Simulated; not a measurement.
## HfO2 monolayer (1T): heat capacity C_V against temperature, fitted and tested on a withheld row

System: HfO2 monolayer (1T), 1 Hf and 2 O in the cell. Cell as run: a = 3.196, b = 3.196, c = 28.308 Å, angles 90.0, 90.0, 120.0°, 3 atoms. From the study “Lattice dynamics of HfO2 monolayer (1T)”.

Method: DFT LDA, scalar-relativistic, plane waves, PAW. Settings shared by all rows: cutoff 420 eV, 12×12×1 k-mesh, 6×6×1 q-mesh, fixed occupations. Values taken over the cell's volume include its vacuum. The program's warnings: phonon interpolation lacks quadrupole term and symmetry narrowed by fft grid. Without the field, the optical modes at Γ span 292 to 561 cm⁻¹. In a sheet or slab the interpolated bending branch near Γ is rough, since the rotational sum rule isn't imposed. Spin-orbit coupling is left out, which can matter for the heavy elements here. The starting cell was built on a prototype and not taken from a measurement. These are harmonic frequencies at zero temperature: anharmonic shifts, linewidths and thermal expansion are left out.

Harmonic thermodynamic functions per atom, from the density of states. Interpolated from a 6×6×1 q mesh.

The table, with one value held back:

```tsv
temperature (K)	heat capacity C_V (J/mol-atom/K)
0	0.00
100	7.28
200	14.31
300	18.70
400	21.00
500	22.27
600	23.02
700	23.50
800	?
900	24.05
1000	24.21
```

**Question.** Choose a law, fit it, and give the withheld heat capacity C_V (temperature = 800 K).

**Law.** At high temperature the harmonic heat capacity approaches 3R as C_V = 3R (1 − Θ²/20T²), a straight line in 1/T², with Θ the second-moment Debye temperature. Only rows above 0.85 × 3R are used. In symbols, C_V = c0 + c1 (10⁴/T²), with heat capacity C_V in J/mol-atom/K.

**Fit.** Least squares on 5 rows: the means are 0.0221064 for 10⁴/T² and 23.41 for the value; the sums about the means are Sxx = 5.9706e-4 and Sxy = -0.0386953. So c1 = Sxy/Sxx = -64.8094 and c0 = 23.41 − c1 × 0.0221064 = 24.8427.

```tsv
temperature (K)	10⁴/T²	computed	fit	computed − fit
500	0.04	22.27	22.250	0.020
600	0.027778	23.02	23.042	-0.022
700	0.020408	23.50	23.520	-0.020
900	0.012346	24.05	24.043	0.007
1000	0.01	24.21	24.195	0.015
```

The intercept, 24.84, stands against 3R = 24.94 J/(mol K). From the slope, Θ = √(−20 × 10⁴ c1 / c0) = 722 K. The 1/T⁴ term that the line leaves out flattens the slope, so this Θ is somewhat low.

**Prediction.** At temperature = 800 K, 10⁴/T² = 0.015625, so the law predicts 23.830 J/mol-atom/K. The computed value is 23.82 J/mol-atom/K, 0.010 below the prediction (under 0.1 % of it). The row lies between fitted rows, so this is an interpolation. The miss is smaller than the rms residual of the fit, 0.018.

Run time: 6.4 min on 8 threads of Arm Neoverse V2, shared host (DFPT phonons, LDA, HfO2, 3 atoms, k-mesh 12×12×1, cutoff 420 eV, q-mesh 6×6×1).

[Logs are printed without paths, hosts, clocks, repeated set-up lines and the standing remarks that a program may print on its own settings, such as how far it seeks lower states.]

[Hosts, paths, dates, database ids (printed as entryN), source tags and the programs' standing remarks are cut or masked in the printed files.]
